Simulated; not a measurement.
## The stack of 1T-NbO2 under Ti2CO2 MXene, shifted by a third of the diagonal between two gates

Wanted: Fermi level and gate voltage of the stack of 1T-NbO2 under Ti2CO2 MXene, shifted by a third of the diagonal as it is charged.

Program: an electronic-structure code. Level of theory: plane-wave DFT, LDA, built-in PAW, in the first sound run; inputs show where later runs differ. Results are calculated unless marked as measured.

## Step 1: The starting structure

The cell holds 8 atoms: 4 O, 1 Nb, 2 Ti and 1 C. Its edges and angles: a = 3.104 Å, b = 3.104 Å, c = 50.835 Å, α = 90.0°, β = 90.0°, γ = 120.0°. Regions: layer 1: 1T-NbO2, 3 atoms (2 O and 1 Nb); layer 2: Ti2CO2 MXene, 5 atoms (2 O, 2 Ti and 1 C). Vacuum lies along c.

Structure file:

```cif
data_structure
_symmetry_space_group_name_H-M 'P 1'
_symmetry_Int_Tables_number 1
_cell_length_a 3.1036
_cell_length_b 3.1036
_cell_length_c 50.8353
_cell_angle_alpha 90.000
_cell_angle_beta 90.000
_cell_angle_gamma 120.000
_cell_volume 424.06
loop_
_atom_site_label
_atom_site_type_symbol
_atom_site_fract_x
_atom_site_fract_y
_atom_site_fract_z
_atom_site_occupancy
O1 O 0.66667 0.33333 0.40228 1
Nb2 Nb 0.00000 0.00000 0.42581 1
O3 O 0.33333 0.66667 0.44934 1
O4 O 0.66667 0.33333 0.50638 1
Ti5 Ti 0.00000 0.00000 0.52799 1
C6 C 0.33333 0.66667 0.55205 1
Ti7 Ti 0.66667 0.33333 0.57612 1
O8 O 0.00000 0.00000 0.59772 1
```

## Step 2: Relaxation

The starting cell is a guess, so the in-plane lattice and the atoms are relaxed first, with the slab cut off from its images along the normal.

input.yaml reads:

```yaml
crystal:
  lattice:
    - [3.103584, 0.0, 0.0]
    - [-1.551792, 2.6877825868, 0.0]
    - [0.0, 0.0, 50.8352715882]
  atoms:
    - { symbol: O, position: [0.6666666667, 0.3333333333, 0.4022797432] }
    - { symbol: Nb, position: [0.0, 0.0, 0.4258087939], spin: 1.0 }
    - { symbol: O, position: [0.3333333333, 0.6666666667, 0.4493378446] }
    - { symbol: O, position: [0.6666666667, 0.3333333333, 0.5063848497] }
    - { symbol: Ti, position: [0.0, 0.0, 0.5279891015], spin: 1.0 }
    - { symbol: C, position: [0.3333333333, 0.6666666667, 0.5520525533] }
    - { symbol: Ti, position: [0.6666666667, 0.3333333333, 0.576116005], spin: 1.0 }
    - { symbol: O, position: [0.0, 0.0, 0.5977202568] }
  periodic: [true, true, false]
magnetization:
  spin_polarized: true
kpoints:
  mp_grid: { grid: [12, 12, 1] }
hamiltonian:
  xc: lda
scf:
  occupations: { method: fermi_dirac, width: 0.05 }
  convergence: { dr2_threshold: 1.0e-09 }
relax:
  f_tol: 0.004
  max_steps: 90
  cell: {}
output:
  write_potential: true
  write_density: true
  volumetric_format: npy
```

Launch:

```bash
$ dft run input.yaml --threads 4 --pin off --max-ram 12288MiB --backend cpu --events-out ev --progress --plain --runs-dir out
```

Numbers of over 12 decimals in the logs are rounded to 6 here.

Output:

```text
Warning: relax.cell: scf.convergence.dr2_threshold = 1e-9 eV is looser than the 2.01300880116e-10 eV advised for a relaxation that steers and ends on the stress (1e-10 eV for each atom of the cell: 8, times the square of relax.cell.stress_2d_tol = 0.05 N/m over 19.9 Å (the atoms' height at the walk's start and 5 Å past either face), 2.508e-2 GPa, over a crystal's default 0.05). What an SCF threshold leaves in a stress goes as its square root, and in the free energy as the threshold itself, and one threshold admits the most on a small cell: [figures from the program's tests cut] Set scf.convergence.dr2_threshold to 2.01300880116e-10 eV or tighter. [rest of the remark cut]
Engine: dft, aarch64-unknown-linux-gnu
Pseudopotentials: kind: paw
Pseudopotential: O, paw, valence charge 6, recommended cutoff 420 eV (normal), O.paw
Pseudopotential: Nb, paw, valence charge 13, recommended cutoff 420 eV (normal), Nb.paw
Pseudopotential: Ti, paw, valence charge 12, recommended cutoff 420 eV (normal), Ti.paw
Pseudopotential: C, paw, valence charge 4, recommended cutoff 420 eV (normal), C.paw
Functional definition: SPW92
  exchange = slater_x
  correlation = pw_c
Crystal: 8 atoms, lattice volume = 424.056 Å³
Basis set: ecut = 420 eV, 8245 PW (Γ)
Bands: 42, of which v1, the nominal top of the filled ones, is band 33 counted from 1 (32 counted from 0)
Symmetry: 6 space group operations
Space group: P3m1 (ITA 156), of the structure as read, at distance tolerance 7.5e-5 Å
Magnetic group: BNS 156.49 (UNI 1279), of the structure as read, at distance tolerance 7.5e-5 Å
k-points: 19 of 144 (time reversal used)
Non-local potential: O, projectors of the file, l = 0: 2, l = 1: 2, l = 2: 1
Non-local potential: Nb, projectors of the file, l = 0: 3, l = 1: 2, l = 2: 2, l = 3: 1
Non-local potential: Ti, projectors of the file, l = 0: 3, l = 1: 2, l = 2: 3, l = 3: 1
Non-local potential: C, projectors of the file, l = 0: 2, l = 1: 2, l = 2: 1
PAW form: soft (Blöchl's): semilocal exchange-correlation on the pseudo side does not see the compensation charge
PAW frozen core: O, regenerated for the run's functional, and the local potential with it (the file was generated under x = pbe(κ = 0.804, μ = 0.219515), c = pbe(β = 0.066725))
PAW frozen core: Nb, regenerated for the run's functional, and the local potential with it (the file was generated under x = pbe(κ = 0.804, μ = 0.219515), c = pbe(β = 0.066725))
PAW frozen core: Ti, regenerated for the run's functional, and the local potential with it (the file was generated under x = pbe(κ = 0.804, μ = 0.219515), c = pbe(β = 0.066725))
PAW frozen core: C, regenerated for the run's functional, and the local potential with it (the file was generated under x = pbe(κ = 0.804, μ = 0.219515), c = pbe(β = 0.066725))
PAW one-centre angular grid: O, 110 points (default); XC on 64 Gauss nodes
PAW one-centre angular grid: Nb, 590 points (default); XC on 64 Gauss nodes
PAW one-centre angular grid: Ti, 590 points (default); XC on 64 Gauss nodes
PAW one-centre angular grid: C, 110 points (default); XC on 64 Gauss nodes
Starting moments: Σ|m| = 3 μB on 3 of 8 sites
Initial wavefunctions: pseudopotential atomic-orbital guess
Functional: x = slater, c = lda
SCF iter   1: F=—  HF=-11820.590970 eV  |F-HF|=—  |Δ(HF+E_count)|=         —  Δρ=5.07e-2 (↑5.07e-2 ↓4.15e-2)  dr2=9.68e1  dr2_m=5.95e-1  M=0.717 μB ∫|m|=1.061 μB  β_m=0.30  ethr=3.10e-3  ⟨swp⟩=12.1  Hψ=10024  notcnv=0
Mixer restart at iter 1: flushing history
preconditioner: auto → LDOS  [metal: Δε(μ)=0.010 eV  Ē_g=10.468 eV  σ=0.050 eV  W_gap=0.05  n_scr=32 (ndim 8)  ℏωp=11.5 eV  f_vac=0.741  D(μ)=2.06/eV (n_scr^D=14)]
spin=Collinear: LDOS preconditioning applied to the charge; magnetization (m = ρ↑ − ρ↓) channel mixes plain (no charge-response kernel on spin).
SCF iter   2: F=—  HF=-11813.628063 eV  |F-HF|=—  |Δ(HF+E_count)|=    6.96e0  Δρ=2.28e-2 (↑2.28e-2 ↓1.67e-2)  dr2=2.12e1  dr2_m=2.97e-1  M=0.850 μB ∫|m|=1.123 μB  β_m=0.39  ethr=3.10e-3  ⟨swp⟩=5.1  Hψ=5063  notcnv=0  defer=74
SCF iter   3: F=—  HF=-11812.675025 eV  |F-HF|=—  |Δ(HF+E_count)|=   9.53e-1  Δρ=9.30e-3 (↑9.18e-3 ↓9.30e-3)  dr2=4.65e-1  dr2_m=1.33e-1  M=0.499 μB ∫|m|=0.910 μB  β_m=0.53  ethr=3.10e-3  ⟨swp⟩=5.5  Hψ=4660  notcnv=0  defer=47
SCF iter   4: F=—  HF=-11812.837344 eV  |F-HF|=—  |Δ(HF+E_count)|=   1.62e-1  Δρ=4.32e-3 (↑4.32e-3 ↓3.38e-3)  dr2=2.12e-1  dr2_m=2.98e-2  M=0.397 μB ∫|m|=0.665 μB  β_m=0.53  ethr=7.16e-4  ⟨swp⟩=3.8  Hψ=3865  notcnv=0  defer=51
SCF iter   5: F=—  HF=-11812.885152 eV  |F-HF|=—  |Δ(HF+E_count)|=         —  Δρ=2.91e-3 (↑2.91e-3 ↓2.89e-3)  dr2=7.62e-2  dr2_m=2.34e-2  M=0.176 μB ∫|m|=0.301 μB  β_m=0.53  ethr=3.25e-4  ⟨swp⟩=3.8  Hψ=3402  notcnv=0  defer=53
SCF iter   6: F=—  HF=-11812.873024 eV  |F-HF|=—  |Δ(HF+E_count)|=   1.21e-2  Δρ=1.44e-3 (↑1.26e-3 ↓1.44e-3)  dr2=3.12e-3  dr2_m=6.69e-3  M=0.132 μB ∫|m|=0.207 μB  β_m=0.71  ethr=1.17e-4  ⟨swp⟩=2.9  Hψ=2999  notcnv=0  defer=52
SCF iter   7: F=—  HF=-11812.874196 eV  |F-HF|=—  |Δ(HF+E_count)|=   1.17e-3  Δρ=9.16e-4 (↑9.16e-4 ↓7.98e-4)  dr2=8.77e-3  dr2_m=1.76e-3  M=0.076 μB ∫|m|=0.112 μB  β_m=0.70  ethr=4.80e-6  ⟨swp⟩=3.7  Hψ=4076  notcnv=0  defer=51
SCF iter   8: F=—  HF=-11812.873364 eV  |F-HF|=—  |Δ(HF+E_count)|=   8.32e-4  Δρ=3.17e-4 (↑2.71e-4 ↓3.17e-4)  dr2=7.62e-4  dr2_m=2.12e-4  M=0.035 μB ∫|m|=0.043 μB  β_m=0.67  ethr=4.80e-6  ⟨swp⟩=3.1  Hψ=3670  notcnv=0  defer=51
SCF iter   9: F=—  HF=-11812.873274 eV  |F-HF|=—  |Δ(HF+E_count)|=   9.01e-5  Δρ=1.35e-4 (↑1.35e-4 ↓1.34e-4)  dr2=1.90e-4  dr2_m=3.67e-5  M=0.015 μB ∫|m|=0.016 μB  β_m=0.65  ethr=1.17e-6  ⟨swp⟩=3.6  Hψ=3436  notcnv=0  defer=51
SCF iter  10: F=—  HF=-11812.873278 eV  |F-HF|=—  |Δ(HF+E_count)|=   4.24e-6  Δρ=6.15e-5 (↑5.54e-5 ↓6.15e-5)  dr2=6.15e-5  dr2_m=7.87e-6  M=0.006 μB ∫|m|=0.008 μB  β_m=0.66  ethr=2.93e-7  ⟨swp⟩=3.0  Hψ=2980  notcnv=0  defer=51
SCF iter  11: F=—  HF=-11812.873275 eV  |F-HF|=—  |Δ(HF+E_count)|=   2.99e-6  Δρ=3.37e-5 (↑3.37e-5 ↓1.87e-5)  dr2=7.25e-6  dr2_m=1.92e-6  M=0.002 μB ∫|m|=0.004 μB  β_m=0.70  ethr=9.46e-8  ⟨swp⟩=3.2  Hψ=2913  notcnv=0  defer=50
SCF iter  12: F=—  HF=-11812.873277 eV  |F-HF|=—  |Δ(HF+E_count)|=   2.06e-6  Δρ=1.37e-5 (↑9.27e-6 ↓1.37e-5)  dr2=3.47e-7  dr2_m=4.01e-7  M=0.001 μB ∫|m|=0.002 μB  β_m=0.74  ethr=1.12e-8  ⟨swp⟩=3.5  Hψ=3472  notcnv=0  defer=50
SCF iter  13: F=—  HF=-11812.873278 eV  |F-HF|=—  |Δ(HF+E_count)|=   2.68e-7  Δρ=5.62e-6 (↑5.62e-6 ↓4.81e-6)  dr2=3.43e-7  dr2_m=7.53e-8  M=0.001 μB ∫|m|=0.001 μB  β_m=0.71  ethr=5.35e-10  ⟨swp⟩=3.4  Hψ=3592  notcnv=0  defer=50
[...]
relax step  10: F+E_penalty+E_count = -11814.66108652 eV  Δ(F+E_penalty+E_count) = -8.611e-5 eV  max|allowed force component| = 2.190e-3 eV/Å  Δτ_max = 0.0008 Å  P = +0.001 N/m  Ω = 393.157 Å³  energy of the carried Pulay correction = +9.359e-4 eV  fix = [c, alpha, beta]  reactions: c +0.000 N/m  (9 SCF iters, accepted)
iter 1 solved again at ethr=3.17e-7 eV; its pass at ethr=3.10e-3 eV (dr2=2.06e-4 eV) is discarded
SCF iter   1: F=—  HF=-11814.660150 eV  |F-HF|=—  |Δ(HF+E_count)|=         —  Δρ=5.12e-6 (↑5.12e-6 ↓5.11e-6)  dr2=8.31e-8  dr2_m=4.27e-11  M=0.000 μB ∫|m|=0.000 μB  β_m=0.65  ethr=3.17e-7  ⟨swp⟩=6.8  Hψ=18626  notcnv=0
eigensolver tolerance schedule: the retry pair's looser diagonalisation over-reported the residual by 2476.62 of it (diagonalisation noise at 0.34 of the residual, at the tolerance the schedule requests for it); recorded, not acted on — ethr = c·dr2/N_el stays at c = 1.0e-1
preconditioner: auto → LDOS  [metal: Δε(μ)=0.048 eV  Ē_g=9.621 eV  σ=0.050 eV  W_gap=0.23  n_scr=28 (ndim 8)  ℏωp=12.0 eV  f_vac=0.765  D(μ)=3.30/eV (n_scr^D=18)]
spin=Collinear: LDOS preconditioning applied to the charge; magnetization (m = ρ↑ − ρ↓) channel mixes plain (no charge-response kernel on spin).
SCF iter   2: F=—  HF=-11814.660195 eV  |F-HF|=—  |Δ(HF+E_count)|=   4.51e-5  Δρ=2.38e-6 (↑2.38e-6 ↓2.37e-6)  dr2=5.97e-8  dr2_m=2.48e-11  M=0.000 μB ∫|m|=0.000 μB  β_m=0.43  ethr=1.28e-10  ⟨swp⟩=6.1  Hψ=6209  notcnv=0
SCF iter   3: F=—  HF=-11814.660195 eV  |F-HF|=—  |Δ(HF+E_count)|=   8.64e-9  Δρ=1.35e-6 (↑1.35e-6 ↓1.35e-6)  dr2=7.75e-9  dr2_m=2.46e-11  M=0.000 μB ∫|m|=0.000 μB  β_m=0.50  ethr=9.19e-11  ⟨swp⟩=2.9  Hψ=2728  notcnv=0
SCF iter   4: F=—  HF=-11814.660195 eV  |F-HF|=—  |Δ(HF+E_count)|=   5.68e-9  Δρ=6.18e-7 (↑6.09e-7 ↓6.18e-7)  dr2=1.11e-8  dr2_m=2.02e-11  M=0.000 μB ∫|m|=0.000 μB  β_m=0.40  ethr=1.19e-11  ⟨swp⟩=3.6  Hψ=3609  notcnv=0
SCF iter   5: F=—  HF=-11814.660195 eV  |F-HF|=—  |Δ(HF+E_count)|=   1.56e-9  Δρ=1.92e-7 (↑1.72e-7 ↓1.92e-7)  dr2=5.17e-10  dr2_m=1.00e-11  M=0.000 μB ∫|m|=0.000 μB  β_m=0.46  ethr=1.19e-11  ⟨swp⟩=2.7  Hψ=2518  notcnv=0
SCF iter   6: F=-11814.660195 eV  HF=-11814.660195 eV  |F-HF|=4.17e-10  |Δ(HF+E_count)|=  6.64e-10  Δρ=1.72e-7 (↑1.66e-7 ↓1.72e-7)  dr2=5.92e-10  dr2_m=1.44e-12  M=0.000 μB ∫|m|=0.000 μB  ethr=1.00e-12  ⟨swp⟩=12.9  Hψ=13646  notcnv=0
the starting moments were not kept: the SCF closed with an absolute magnetisation of 1.3e-5 μB, where they sum to 3 μB in size (3 sites). That is at most 0.1 of that sum. Measured as dr2_m measures the in/out step, that magnetisation stands 4.0e-11 eV from none, at or under the dr2_threshold of 1.0e-9 eV: it is no larger than a step whose dr2_m would equal this threshold.
SCF 11 converged in 6 iterations: F = -11814.660195 eV  dr2 = 5.92e-10
relax step  11: F+E_penalty+E_count = -11814.66019549 eV  Δ(F+E_penalty+E_count) = +8.910e-4 eV  max|allowed force component| = 2.195e-3 eV/Å  Δτ_max = 0.0000 Å  P = -0.014 N/m  Ω = 393.157 Å³  fix = [c, alpha, beta]  reactions: c -0.000 N/m  stress off target by 1.37e-2 N/m on what of the cell is left free  SCF on the basis re-selected at this cell (its energy is not comparable with the rows above)  (6 SCF iters)
basis re-selected at this cell: Δ(F+E_penalty+E_count) = +8.910e-4 eV, ΔP = -0.015 N/m vs the last step (what re-selecting the basis moved, of the pressure what is left beyond the Pulay correction that the steps carried, after the strain that the cell walked since its last selection, with what the two solves' SCF thresholds leave and, on support functions, any second-order correction that the steps lacked; it is no m [...]
WARN: The output density's exchange-correlation potential varies sharply where the density is thin. Do not read a vacuum level from v_tot or v_xc, or from such a field of the output density. On a cell that repeats whose density bears no net charge and no dipole along the vacuum's axis use v_es (v_loc + v_h of the components); under efield.dipole_correction with no amplitude use v_es + v_field, which holds any externa [...]
SCF converged after 6 iterations
Magnetization: 0.0000 μB (32.5000 up, 32.5000 down)
Absolute magnetization: 0.0000 μB (∫|ρ↑−ρ↓|, with the PAW one-centre terms)
Spin contamination: 0.0000 ħ² per cell (⟨S²⟩ above its minimum at these occupations)
Per-site moments (μB) at R_I (Å): [(9.902288992256423e-7, 0.843391), (5.867936371298765e-6, 0.843195), (9.96269014281602e-7, 0.843195), (1.2027026036744498e-8, 0.800317), (-9.463952471235562e-10, 0.800317), (-7.524036467100997e-10, 0.887381), (5.990973415190223e-9, 0.799726), (-9.972239225339318e-9, 0.799726)]
Free energy (F): -11814.660195 eV
Harris-Foulkes:  -11814.660195 eV  (|F-HF|=4.17e-10)
Internal energy: -11814.633940 eV  (E = F + TS)
E sigma→0 (E₀):  -11814.647068 eV
Entropy (-TS):   -0.026255 eV (-3.282 meV/atom)
Fermi energy:    -5.787030 eV
--- Per-component energies (eV) ---
  E_band       = -1636.214258
  E_kinetic    = 1732.112674
  E_local      = -453540.773151  (includes V_loc(G=0)·N_el)
  E_nonlocal   = 364.748085
  E_hartree    = 225651.193507
  E_xc         = -709.407958
  E_vxc        = -893.300401  (∫ρ·V_xc dr)
  E_paw        = -5638.231927  (= ΣΔE_a)
  E_vpaw       = -601.400664  (= ΣTr[D̂ρ^β])
  E_aug_tail   = 0.010224  (compensation charges beyond the density's cutoff)
  E_ewald      = 220324.186492
  E_core_change = 1.528113  (= ΣΔE_core)
  E_smearing   = -0.026255  (= −TS)
  E_closure    = -0.000000  (closes the sum)
  Σ components = -11814.660195   (vs F -11814.660195, Δ=0.00e0)
--- Forces (eV/Å), atoms counted from 1 ---
  atom   1  O      0.00000000    -0.00000000    -0.00027874
  atom   2  Nb    -0.00000000     0.00000000     0.00110516
  atom   3  O      0.00000000     0.00000000    -0.00136131
  atom   4  O     -0.00000000    -0.00000000    -0.00050847
  atom   5  Ti     0.00000000    -0.00000000    -0.00098399
  atom   6  C     -0.00000000     0.00000000    -0.00022728
  atom   7  Ti     0.00000000     0.00000000     0.00207636
  atom   8  O      0.00000000     0.00000000    -0.00076800
  max |Σ_I F_I| component: 9.46e-4 eV/Å
--- 2D stress c σ (N/m, compression-positive) ---
       -0.013746       0.000000      -0.000000
        0.000000      -0.013746       0.000000
       -0.000000       0.000000      -0.000000
  P = ½ c Tr σ = -0.0137 N/m
--- Band table (eV; the first three rows and the last of 38) ---
  k-point 0 ↑: bands = [... 29 lower, -7.0636, -5.9394, -5.9394, -5.8308, -5.8308, -5.3417, -5.3417, -4.4609, ... 5 higher]
  k-point 1 ↑: bands = [... 29 lower, -6.9528, -6.7282, -6.4555, -5.8227, -5.6226, -5.1179, -4.8376, -4.5545, ... 5 higher]
  k-point 2 ↑: bands = [... 29 lower, -7.9269, -7.0515, -6.9419, -5.8540, -5.2694, -5.1292, -4.5896, -4.2637, ... 5 higher]
  k-point 18 ↓: bands = [... 29 lower, -9.1788, -8.8640, -8.8424, -5.1145, -4.7974, -4.3675, -4.3673, -4.3563, ... 5 higher]
  the weakly bound empty levels are not read free of the cell's end (no_gap_told)
--- Relaxed structure (9 steps of the walk, 9 accepted, 2 SCFs on fresh bases) ---
  F+E_penalty+E_count = -11814.66019549 eV   max|allowed force component| = 2.195e-3 eV/Å   (the final SCF, on the basis selected at the relaxed cell)
  cell:  # Å, volume = 393.1574 Å³
    - [2.988377, 0, 0]
    - [-1.494188, 2.588010, 0]
    - [0, 0, 50.8352715882]
  atoms:
    - { symbol: O, position: [0.666667, 0.333333, 0.411656] }
    - { symbol: Nb, position: [3.554478643788212e-17, -8.731928490542999e-17, 0.433237] }
    - { symbol: O, position: [0.333333, 0.666667, 0.454800] }
    - { symbol: O, position: [0.666667, 0.333333, 0.504867] }
    - { symbol: Ti, position: [3.466365762655746e-18, -9.64845479554948e-17, 0.522323] }
    - { symbol: C, position: [0.333333, 0.666667, 0.547599] }
    - { symbol: Ti, position: [0.666667, 0.333333, 0.572906] }
    - { symbol: O, position: [-8.297088651545279e-19, -9.771199784915479e-17, 0.590300] }
```

The job ended after 4.3 min (4 threads of Arm Neoverse V2, shared host; peak memory 1.1 GiB).

Step by step:

| step | energy less that of the first step (eV) | largest force component (eV/Å) | volume (Å³) |
| --- | --- | --- | --- |
| 1 | 0.0000 | 3.6241 | 424.06 |
| 2 | -1.6829 | 0.9257 | 397.07 |
| 3 | -1.7830 | 0.3804 | 395.13 |
| 4 | -1.8081 | 0.1102 | 392.72 |
| 5 | -1.8082 | 0.0235 | 394.07 |
| 6 | -1.8083 | 0.0060 | 394.01 |
| 7 | -1.8083 | 0.0039 | 393.99 |
| 8* | -1.7866 | 0.0032 | 393.99 |
| 9 | -1.7877 | 0.0219 | 393.22 |
| 10 | -1.7878 | 0.0022 | 393.16 |
| 11* | -1.7869 | 0.0022 | 393.16 |

Relaxation steps marked * repeat the geometry before them on a plane-wave basis chosen anew for their cell, so energy and pressure can jump there.

Forces are held to the 6 operations that the run works with; a distortion that breaks them can't arise in this run.

| cell as run | before | after | change |
| --- | --- | --- | --- |
| a (Å) | 3.104 | 2.988 | -3.7 % |
| b (Å) | 3.104 | 2.988 | -3.7 % |

The atoms that moved most (Å, along periodic axes as changes of fractional coordinates times the final cell, across vacuum about the mean position):

| atom | dx | dy | dz | length |
| --- | --- | --- | --- | --- |
| O1 | 0.000 | 0.000 | 0.477 | 0.477 |
| Nb2 | 0.000 | 0.000 | 0.378 | 0.378 |
| O8 | 0.000 | 0.000 | -0.377 | 0.377 |
| Ti5 | 0.000 | 0.000 | -0.288 | 0.288 |
| O3 | 0.000 | 0.000 | 0.278 | 0.278 |
| C6 | 0.000 | 0.000 | -0.226 | 0.226 |
| Ti7 | 0.000 | 0.000 | -0.163 | 0.163 |
| O4 | 0.000 | 0.000 | -0.077 | 0.077 |

Numbers from this step:

* energy at zero smearing: -11814.6471 eV

The lattice constant a goes from 3.104 to 2.988 Å.

[end of part 1 of 4]

[Logs are printed without paths, hosts, clocks, repeated set-up lines and the standing remarks that a program may print on its own settings, such as how far it seeks lower states.]

[Hosts, paths, dates, database ids (printed as entryN), source tags and the programs' standing remarks are cut or masked in the printed files.]

[Maps of the electrostatic potential energy from the program leave out the sawtooth potential of an applied field or a dipole correction, so their vacuum need not be flat; planar profiles and work functions include it.]
